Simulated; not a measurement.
**Scatterers in a linear In chain**

Wanted: T(E), conductance and thermopower of the chain with each of a few defects.

Method: DFT LDA, plane waves, PAW; relaxation of a chain's period, in the first sound run; inputs show where later runs differ.

## Step 1: Starting point

The cell holds 1 atom: 1 In. Cell: a = 7.500 Å, b = 7.500 Å, c = 2.641 Å, α = 90.0°, β = 90.0°, γ = 90.0°. Vacuum lies along a and b. The structure's axis is c.

## Step 2: Relaxation of atoms and period

Band widths follow the bond lengths, so the chain is relaxed first. The atoms and the third cell vector are free; the box across stays fixed as vacuum. Moments are seeded so that a magnetic state can form if it lies lower. A Fermi-Dirac smearing is set since the result may be a metal. The pressure printed is a third of the stress's trace over the whole box, vacuum included; only the stress along the axis is relaxed.

input.yaml reads:

```yaml
crystal:
  lattice:
    - [7.5, 0.0, 0.0]
    - [0.0, 7.5, 0.0]
    - [0.0, 0.0, 2.6412]
  atoms:
    - { symbol: In, position: [0.5, 0.5, 0.0], spin: 0.5 }
magnetization:
  spin_polarized: true
kpoints:
  mp_grid: { grid: [1, 1, 31] }
scf:
  occupations: { method: fermi_dirac, width: 0.05 }
hamiltonian:
  xc: lda
relax:
  cell: { fix: [a, b, alpha, beta, gamma] }
  max_steps: 60
```

Launch:

```
dft run input.yaml --threads 4 --pin off --max-ram 8192MiB --backend cpu --events-out ev --progress --plain --runs-dir out
```

Numbers of over 12 decimals in the logs are rounded to 6 here.

Output:

```text
Engine: dft, x86_64-unknown-linux-gnu
Pseudopotentials: kind: paw
Pseudopotential: In, paw, valence charge 13, recommended cutoff 420 eV (normal), In.paw
Functional definition: SPW92
  exchange = slater_x
  correlation = pw_c
Crystal: 1 atoms, lattice volume = 148.567 Å³
Basis set: ecut = 420 eV, 2929 PW (Γ)
Bands: 11, of which v1, the nominal top of the filled ones, is band 7 counted from 1 (6 counted from 0)
Symmetry: 16 space group operations
Space group: P4/mmm (ITA 123), of the structure as read, at distance tolerance 5.3e-5 Å
Magnetic group: BNS 123.339 (UNI 999), of the structure as read, at distance tolerance 5.3e-5 Å
k-points: 16 of 31
Non-local potential: In, projectors of the file, l = 0: 2, l = 1: 2, l = 2: 2, l = 3: 2
PAW form: soft (Blöchl's): semilocal exchange-correlation on the pseudo side does not see the compensation charge
PAW frozen core: In, regenerated for the run's functional, and the local potential with it (the file was generated under x = pbe(κ = 0.804, μ = 0.219515), c = pbe(β = 0.066725))
PAW one-centre angular grid: In, 590 points (default); XC on 64 Gauss nodes
Initial density: superposition of atomic densities (neutral atoms: chi_scale 0, normalization atom)
Starting moments: Σ|m| = 0.5 μB on 1 of 1 site
Initial wavefunctions: pseudopotential atomic-orbital guess
Functional: x = slater, c = lda
iter 1 solved again at ethr=1.74e-3 eV; its pass at ethr=3.10e-3 eV (dr2=2.27e-1 eV) is discarded
SCF iter   1: F=—  HF=-5455.635157 eV  |F-HF|=—  |Δ(HF+E_count)|=         —  Δρ=1.29e-2 (↑1.29e-2 ↓9.57e-3)  dr2=2.31e-1  dr2_m=1.41e-1  M=0.078 μB ∫|m|=0.078 μB  β_m=0.30  ethr=1.74e-3  ⟨swp⟩=1.0  Hψ=2918  notcnv=0
preconditioner: auto → LDOS  [metal: Δε(μ)=0.087 eV  Ē_g=16.132 eV  σ=0.050 eV  W_gap=0.39  n_scr=12 (ndim 8)  ℏωp=11.0 eV  f_vac=0.601  D(μ)=1.57/eV (n_scr^D=8)]
spin=Collinear: LDOS preconditioning applied to the charge; magnetization (m = ρ↑ − ρ↓) channel mixes plain (no charge-response kernel on spin).
SCF iter   2: F=—  HF=-5455.594753 eV  |F-HF|=—  |Δ(HF+E_count)|=   4.04e-2  Δρ=8.39e-3 (↑8.39e-3 ↓7.38e-3)  dr2=1.09e-1  dr2_m=7.10e-2  M=0.061 μB ∫|m|=0.061 μB  β_m=0.30  ethr=1.74e-3  ⟨swp⟩=1.4  Hψ=364  notcnv=0
SCF iter   3: F=—  HF=-5455.566937 eV  |F-HF|=—  |Δ(HF+E_count)|=   2.78e-2  Δρ=6.11e-3 (↑4.32e-3 ↓6.11e-3)  dr2=1.67e-2  dr2_m=3.58e-2  M=0.049 μB ∫|m|=0.049 μB  β_m=0.30  ethr=8.35e-4  ⟨swp⟩=2.6  Hψ=719  notcnv=0
SCF iter   4: F=—  HF=-5455.567646 eV  |F-HF|=—  |Δ(HF+E_count)|=   7.08e-4  Δρ=4.05e-3 (↑4.05e-3 ↓3.30e-3)  dr2=3.63e-3  dr2_m=1.80e-2  M=0.040 μB ∫|m|=0.040 μB  β_m=0.30  ethr=1.28e-4  ⟨swp⟩=2.3  Hψ=720  notcnv=0
SCF iter   5: F=—  HF=-5455.568864 eV  |F-HF|=—  |Δ(HF+E_count)|=   1.22e-3  Δρ=2.67e-3 (↑2.67e-3 ↓2.55e-3)  dr2=1.39e-3  dr2_m=9.07e-3  M=0.033 μB ∫|m|=0.033 μB  β_m=0.30  ethr=2.79e-5  ⟨swp⟩=2.2  Hψ=554  notcnv=0
SCF iter   6: F=—  HF=-5455.569751 eV  |F-HF|=—  |Δ(HF+E_count)|=   8.87e-4  Δρ=1.84e-3 (↑1.84e-3 ↓1.83e-3)  dr2=5.34e-5  dr2_m=4.57e-3  M=0.027 μB ∫|m|=0.027 μB  β_m=0.30  ethr=1.07e-5  ⟨swp⟩=2.1  Hψ=407  notcnv=0
SCF iter   7: F=—  HF=-5455.570328 eV  |F-HF|=—  |Δ(HF+E_count)|=   5.77e-4  Δρ=1.30e-3 (↑1.30e-3 ↓1.30e-3)  dr2=2.16e-5  dr2_m=2.31e-3  M=0.023 μB ∫|m|=0.023 μB  β_m=0.30  ethr=4.11e-7  ⟨swp⟩=1.5  Hψ=384  notcnv=0
Mixer restart at iter 7: flushing history
spin-set hold released at iteration 7 (site moments contracting): the magnetisation degrees of freedom join the quasi-Newton model from the next iteration; the mixer history was flushed
SCF iter   8: F=—  HF=-5455.570623 eV  |F-HF|=—  |Δ(HF+E_count)|=   2.95e-4  Δρ=9.28e-4 (↑9.28e-4 ↓9.27e-4)  dr2=1.24e-5  dr2_m=1.17e-3  M=0.019 μB ∫|m|=0.019 μB  β_m=0.65  ethr=1.66e-7  ⟨swp⟩=1.1  Hψ=360  notcnv=0
SCF iter   9: F=—  HF=-5455.570991 eV  |F-HF|=—  |Δ(HF+E_count)|=   3.69e-4  Δρ=4.87e-5 (↑4.31e-5 ↓4.87e-5)  dr2=5.06e-7  dr2_m=2.81e-6  M=0.007 μB ∫|m|=0.007 μB  β_m=0.82  ethr=9.56e-8  ⟨swp⟩=2.8  Hψ=556  notcnv=0
SCF iter  10: F=—  HF=-5455.571004 eV  |F-HF|=—  |Δ(HF+E_count)|=   1.33e-5  Δρ=2.75e-5 (↑2.43e-5 ↓2.75e-5)  dr2=1.16e-7  dr2_m=9.06e-7  M=0.004 μB ∫|m|=0.004 μB  β_m=0.91  ethr=7.69e-10  ⟨swp⟩=5.0  Hψ=1163  notcnv=0
SCF iter  11: F=—  HF=-5455.571011 eV  |F-HF|=—  |Δ(HF+E_count)|=   6.29e-6  Δρ=3.37e-6 (↑3.37e-6 ↓2.88e-6)  dr2=2.93e-8  dr2_m=3.66e-9  M=0.000 μB ∫|m|=0.000 μB  β_m=0.85  ethr=7.69e-10  ⟨swp⟩=5.0  Hψ=1167  notcnv=0
SCF iter  12: F=—  HF=-5455.571011 eV  |F-HF|=—  |Δ(HF+E_count)|=   1.52e-8  Δρ=1.09e-6 (↑9.84e-7 ↓1.09e-6)  dr2=4.57e-9  dr2_m=1.66e-10  M=0.000 μB ∫|m|=0.000 μB  β_m=0.78  ethr=2.26e-10  ⟨swp⟩=3.8  Hψ=942  notcnv=0
SCF iter  13: F=—  HF=-5455.571011 eV  |F-HF|=—  |Δ(HF+E_count)|=  1.00e-11  Δρ=2.62e-7 (↑2.62e-7 ↓2.42e-7)  dr2=2.81e-10  dr2_m=2.32e-11  M=0.000 μB ∫|m|=0.000 μB  β_m=0.89  ethr=3.51e-11  ⟨swp⟩=3.0  Hψ=898  notcnv=0
SCF iter  14: F=-5455.571011 eV  HF=-5455.571011 eV  |F-HF|=3.64e-12  |Δ(HF+E_count)|=  2.05e-10  Δρ=5.12e-8 (↑5.12e-8 ↓4.40e-8)  dr2=1.24e-11  dr2_m=1.27e-12  M=0.000 μB ∫|m|=0.000 μB  ethr=2.17e-12  ⟨swp⟩=2.4  Hψ=703  notcnv=0
WARN: the starting moments were not kept: the SCF closed with an absolute magnetisation of 4.6e-6 μB, where they sum to 0.5 μB in size (1 site). That is at most 0.1 of that sum. Measured as dr2_m measures the in/out step, that magnetisation stands 1.2e-12 eV from none, at or under the dr2_threshold of 1.0e-7 eV: it is no larger than a step whose dr2_m would equal this threshold. The system may hold no moment; this SC [...]
SCF 1 converged in 14 iterations: F = -5455.571011 eV  dr2 = 1.24e-11
  greatest PAW one-centre occupation: 0.983 electrons in one spin orbital (limit 2), on the In atom at site 0 (counted from 0), in its partial waves of l = 2
relax step   1: F+E_penalty+E_count = -5455.57101065 eV  Δ(F+E_penalty+E_count) = +0.000e0 eV  max|allowed force component| = 0.000e0 eV/Å  Δτ_max = 0.0000 Å  P = +0.378 GPa  Ω = 148.567 Å³  fix = [a, b, alpha, beta, gamma]  reactions: a +0.194, b +0.194 GPa  (14 SCF iters, dr2 threshold 1.00e-7 eV, accepted)
Crystal: 1 atoms, lattice volume = 150.504 Å³
Basis set: ecut = 420 eV, 3009 PW (Γ)
Initial density: handed on by an earlier stage of this run
Starting moments: Σ|m| = 0.5 μB on 1 of 1 site; this step starts from the density that it was given
Initial wavefunctions: those handed on with the density
iter 1 solved again at ethr=4.44e-6 eV; its pass at ethr=3.10e-3 eV (dr2=5.77e-4 eV) is discarded
[...]
preconditioner: auto → none  [insulator: Δε(μ)=0.182 eV  Ē_g=16.031 eV  σ=0.050 eV  W_gap=0.70  n_scr=12 (ndim 8)  ℏωp=10.9 eV  f_vac=0.629  D(μ)=1.50/eV (n_scr^D=8)  ε∞_Penn≈1.5]
SCF iter   2: F=—  HF=-5455.576301 eV  |F-HF|=—  |Δ(HF+E_count)|=   5.09e-6  Δρ=4.02e-5 (↑4.02e-5 ↓3.57e-5)  dr2=7.37e-6  dr2_m=4.49e-7  M=-0.000 μB ∫|m|=0.000 μB  β_m=0.51  ethr=6.22e-8  ⟨swp⟩=2.4  Hψ=563  notcnv=0
SCF iter   3: F=—  HF=-5455.576299 eV  |F-HF|=—  |Δ(HF+E_count)|=   1.90e-6  Δρ=8.04e-6 (↑8.04e-6 ↓5.49e-6)  dr2=8.14e-8  dr2_m=2.41e-8  M=-0.000 μB ∫|m|=0.000 μB  β_m=0.57  ethr=3.21e-8  ⟨swp⟩=2.2  Hψ=560  notcnv=0
iter 4 did not close the SCF: its close was put off for a magnetic moment that had not settled (scf_convergence_deferred on its scf_iter line)
SCF iter   4: F=-5455.576299 eV  HF=-5455.576299 eV  |F-HF|=2.18e-9  |Δ(HF+E_count)|=   2.20e-8  Δρ=2.37e-6 (↑2.37e-6 ↓1.81e-6)  dr2=6.18e-9  dr2_m=2.36e-9  M=-0.000 μB ∫|m|=0.000 μB  β_m=0.62  ethr=2.08e-10  ⟨swp⟩=4.0  Hψ=1060  notcnv=0
iter 5 did not close the SCF: its close was put off for a magnetic moment that had not settled (scf_convergence_deferred on its scf_iter line)
SCF iter   5: F=-5455.576299 eV  HF=-5455.576299 eV  |F-HF|=4.67e-10  |Δ(HF+E_count)|=   3.84e-9  Δρ=3.80e-7 (↑3.80e-7 ↓3.80e-7)  dr2=2.74e-11  dr2_m=1.89e-10  M=-0.000 μB ∫|m|=0.000 μB  β_m=0.81  ethr=2.69e-11  ⟨swp⟩=1.5  Hψ=1068  notcnv=0
iter 6 did not close the SCF: its close was put off for a magnetic moment that had not settled (scf_convergence_deferred on its scf_iter line)
SCF iter   6: F=-5455.576299 eV  HF=-5455.576299 eV  |F-HF|=1.06e-10  |Δ(HF+E_count)|=  7.29e-10  Δρ=1.54e-7 (↑1.54e-7 ↓1.51e-7)  dr2=4.04e-13  dr2_m=3.22e-11  M=-0.000 μB ∫|m|=0.000 μB  β_m=0.90  ethr=1.00e-12  ⟨swp⟩=1.0  Hψ=1037  notcnv=0
SCF iter   7: F=-5455.576299 eV  HF=-5455.576299 eV  |F-HF|=1.00e-11  |Δ(HF+E_count)|=  2.01e-10  Δρ=4.86e-8 (↑4.75e-8 ↓4.86e-8)  dr2=2.08e-13  dr2_m=3.10e-12  M=-0.000 μB ∫|m|=0.000 μB  ethr=1.00e-12  ⟨swp⟩=1.0  Hψ=952  notcnv=0
the starting moments were not kept: the SCF closed with an absolute magnetisation of 8.8e-6 μB, where they sum to 0.5 μB in size (1 site). That is at most 0.1 of that sum. Measured as dr2_m measures the in/out step, that magnetisation stands 4.1e-12 eV from none, at or under the dr2_threshold of 4.8e-8 eV: it is no larger than a step whose dr2_m would equal this threshold.
SCF 3 converged in 7 iterations: F = -5455.576299 eV  dr2 = 2.08e-13
relax step   3: F+E_penalty+E_count = -5455.57629930 eV  Δ(F+E_penalty+E_count) = -2.326e-4 eV  max|allowed force component| = 0.000e0 eV/Å  Δτ_max = 0.0000 Å  P = +0.144 GPa  Ω = 150.945 Å³  energy of the carried Pulay correction = -7.903e-5 eV  fix = [a, b, alpha, beta, gamma]  reactions: a +0.193, b +0.193 GPa  (7 SCF iters, dr2 threshold 4.77e-8 eV, accepted)
Initial wavefunctions: pseudopotential atomic-orbital guess (no wavefunctions were taken with the density)
iter 1 solved again at ethr=3.78e-7 eV; its pass at ethr=3.10e-3 eV (dr2=4.91e-5 eV) is discarded
SCF iter   1: F=—  HF=-5455.576374 eV  |F-HF|=—  |Δ(HF+E_count)|=         —  Δρ=6.09e-6 (↑6.08e-6 ↓6.09e-6)  dr2=4.03e-8  dr2_m=2.86e-12  M=-0.000 μB ∫|m|=0.000 μB  β_m=0.30  ethr=3.78e-7  ⟨swp⟩=3.2  Hψ=3448  notcnv=0
eigensolver tolerance schedule: the retry pair's looser diagonalisation over-reported the residual by 1218.68 of it (diagonalisation noise at 0.17 of the residual, at the tolerance the schedule requests for it); recorded, not acted on — ethr = c·dr2/N_el stays at c = 1.0e-1
preconditioner: auto → none  [insulator: Δε(μ)=0.183 eV  Ē_g=16.030 eV  σ=0.050 eV  W_gap=0.70  n_scr=12 (ndim 8)  ℏωp=10.9 eV  f_vac=0.629  D(μ)=1.50/eV (n_scr^D=8)  ε∞_Penn≈1.5]
SCF iter   2: F=—  HF=-5455.576374 eV  |F-HF|=—  |Δ(HF+E_count)|=   6.04e-7  Δρ=4.07e-6 (↑4.06e-6 ↓4.07e-6)  dr2=1.62e-8  dr2_m=2.37e-12  M=-0.000 μB ∫|m|=0.000 μB  β_m=0.54  ethr=3.10e-10  ⟨swp⟩=2.4  Hψ=570  notcnv=0
SCF iter   3: F=—  HF=-5455.576375 eV  |F-HF|=—  |Δ(HF+E_count)|=   4.88e-7  Δρ=6.68e-7 (↑6.63e-7 ↓6.68e-7)  dr2=3.88e-10  dr2_m=7.26e-13  M=-0.000 μB ∫|m|=0.000 μB  β_m=0.57  ethr=1.24e-10  ⟨swp⟩=2.0  Hψ=568  notcnv=0
SCF iter   4: F=-5455.576375 eV  HF=-5455.576375 eV  |F-HF|=9.82e-11  |Δ(HF+E_count)|=   1.75e-8  Δρ=6.02e-8 (↑5.66e-8 ↓6.02e-8)  dr2=4.74e-12  dr2_m=2.93e-13  M=-0.000 μB ∫|m|=0.000 μB  ethr=1.00e-12  ⟨swp⟩=4.6  Hψ=1633  notcnv=0
the starting moments were not kept: the SCF closed with an absolute magnetisation of 2.7e-6 μB, where they sum to 0.5 μB in size (1 site). That is at most 0.1 of that sum. Measured as dr2_m measures the in/out step, that magnetisation stands 3.9e-13 eV from none, at or under the dr2_threshold of 1.0e-11 eV: it is no larger than a step whose dr2_m would equal this threshold.
SCF 4 converged in 4 iterations: F = -5455.576375 eV  dr2 = 4.74e-12
relax step   4: F+E_penalty+E_count = -5455.57637468 eV  Δ(F+E_penalty+E_count) = -7.538e-5 eV  max|allowed force component| = 0.000e0 eV/Å  Δτ_max = 0.0000 Å  P = +0.144 GPa  Ω = 150.945 Å³  fix = [a, b, alpha, beta, gamma]  reactions: a +0.193, b +0.193 GPa  stress off target by 4.53e-2 GPa on what of the cell is left free  SCF on the basis re-selected at this cell (its energy is not comparable with the rows above)  (4 SCF iters)
basis re-selected at this cell: Δ(F+E_penalty+E_count) = -7.538e-5 eV, ΔP = -0.000 GPa vs the last step (what re-selecting the basis moved, of the pressure what is left beyond the Pulay correction that the steps carried, after the strain that the cell walked since its last selection, with what the two solves' SCF thresholds leave and, on support functions, any second-order correction that the steps lacked; it is no measure of the basis error at this ecutwfc). This SCF's stress stands 4.53e-2 GPa from its target on what of the cell is left free (relax.cell.stress_tol is 5.00e-2 GPa) and its largest allowed force component is 0.00e0 eV/Å (relax.f_tol is 1.00e-2 eV/Å): [rest of the remark cut]
SCF converged after 4 iterations
Magnetization: -0.0000 μB (6.5000 up, 6.5000 down)
Absolute magnetization: 0.0000 μB (∫|ρ↑−ρ↓|, with the PAW one-centre terms)
Spin contamination: 0.0000 ħ² per cell (⟨S²⟩ above its minimum at these occupations)
Per-site moments (μB) at R_I (Å): [(-4.6215593730376336e-7, 1.106932)]
Free energy (F): -5455.576375 eV
Harris-Foulkes:  -5455.576375 eV  (|F-HF|=9.82e-11)
Internal energy: -5455.563033 eV  (E = F + TS)
E sigma→0 (E₀):  -5455.569704 eV
Entropy (-TS):   -0.013342 eV (-13.342 meV/atom)
Fermi energy:    -1.482452 eV
--- Per-component energies (eV) ---
  E_band       = -177.551699
  E_kinetic    = 241.640470
  E_local      = -2569.760666  (includes V_loc(G=0)·N_el)
  E_nonlocal   = 368.854602
  E_hartree    = 1089.953086
  E_xc         = -212.691619
  E_vxc        = -99.750660  (∫ρ·V_xc dr)
  E_paw        = -4012.302067  (= ΣΔE_a)
  E_vpaw       = -298.441659  (= ΣTr[D̂ρ^β])
  E_aug_tail   = 0.000025  (compensation charges beyond the density's cutoff)
  E_ewald      = -361.541400
  E_core_change = 0.284536  (= ΣΔE_core)
  E_smearing   = -0.013342  (= −TS)
  E_closure    = -0.000000  (closes the sum)
  Σ components = -5455.576375   (vs F -5455.576375, Δ=0.00e0)
--- Forces (eV/Å), atoms counted from 1 ---
  atom   1  In     0.00000000     0.00000000     0.00000000
  max |Σ_I F_I| component: 1.01e-28 eV/Å
--- Stress (GPa, compression-positive) ---
        0.193182       0.000000       0.000000
        0.000000       0.193182       0.000000
        0.000000       0.000000       0.045329
  P = ⅓ Tr σ = 0.1439 GPa (1.439 kbar)
--- Relaxed structure (3 steps of the walk, 3 accepted, 1 SCFs on fresh bases) ---
  F+E_penalty+E_count = -5455.57637468 eV   max|allowed force component| = 0.000e0 eV/Å   (the final SCF, on the basis selected at the relaxed cell)
  cell:  # Å, volume = 150.9453 Å³
    - [7.5, 0.0, 0.0]
    - [0.0, 7.5, 0.0]
    - [0.0, 0.0, 2.683472]
  atoms:
    - { symbol: In, position: [0.5, 0.5, 0.0] }
```

Run time: 2.2 s. Hardware: 4 threads of Intel Xeon 6975P-C (Granite Rapids), shared host; peak memory 0.41 GiB; 7.1 s of CPU time.

Relaxation path:

| step | energy less that of the first step (eV) | largest force component (eV/Å) | pressure (GPa) | volume (Å³) |
| --- | --- | --- | --- | --- |
| 1 | 0.0000 | 0.0000 | 0.38 | 148.57 |
| 2 | -0.0051 | 0.0000 | 0.18 | 150.50 |
| 3 | -0.0053 | 0.0000 | 0.14 | 150.95 |
| 4* | -0.0054 | 0.0000 | 0.14 | 150.95 |

Relaxation steps marked * repeat the geometry before them on a plane-wave basis chosen anew for their cell, so energy and pressure can jump there.

| cell as run | before | after | change |
| --- | --- | --- | --- |
| c (Å) | 2.641 | 2.683 | +1.6 % |

The relaxed structure:

```xyz
1
Lattice="7.5000 0.0000 0.0000 0.0000 7.5000 0.0000 0.0000 0.0000 2.6835" Properties=species:S:1:pos:R:3
In    3.7500    3.7500    0.0000
```

This step gave:

| Property | Result |
| --- | --- |
| energy at zero smearing | -5455.5697 eV |
| cell length along the wire | 2.683 Å |

The cell's length comes to 2.683 Å with no moment.

[end of part 1 of 6]

[Logs are printed without paths, hosts, clocks, repeated set-up lines and the standing remarks that a program may print on its own settings, such as how far it seeks lower states.]

[Hosts, paths, dates, database ids (printed as entryN), source tags and the programs' standing remarks are cut or masked in the printed files.]
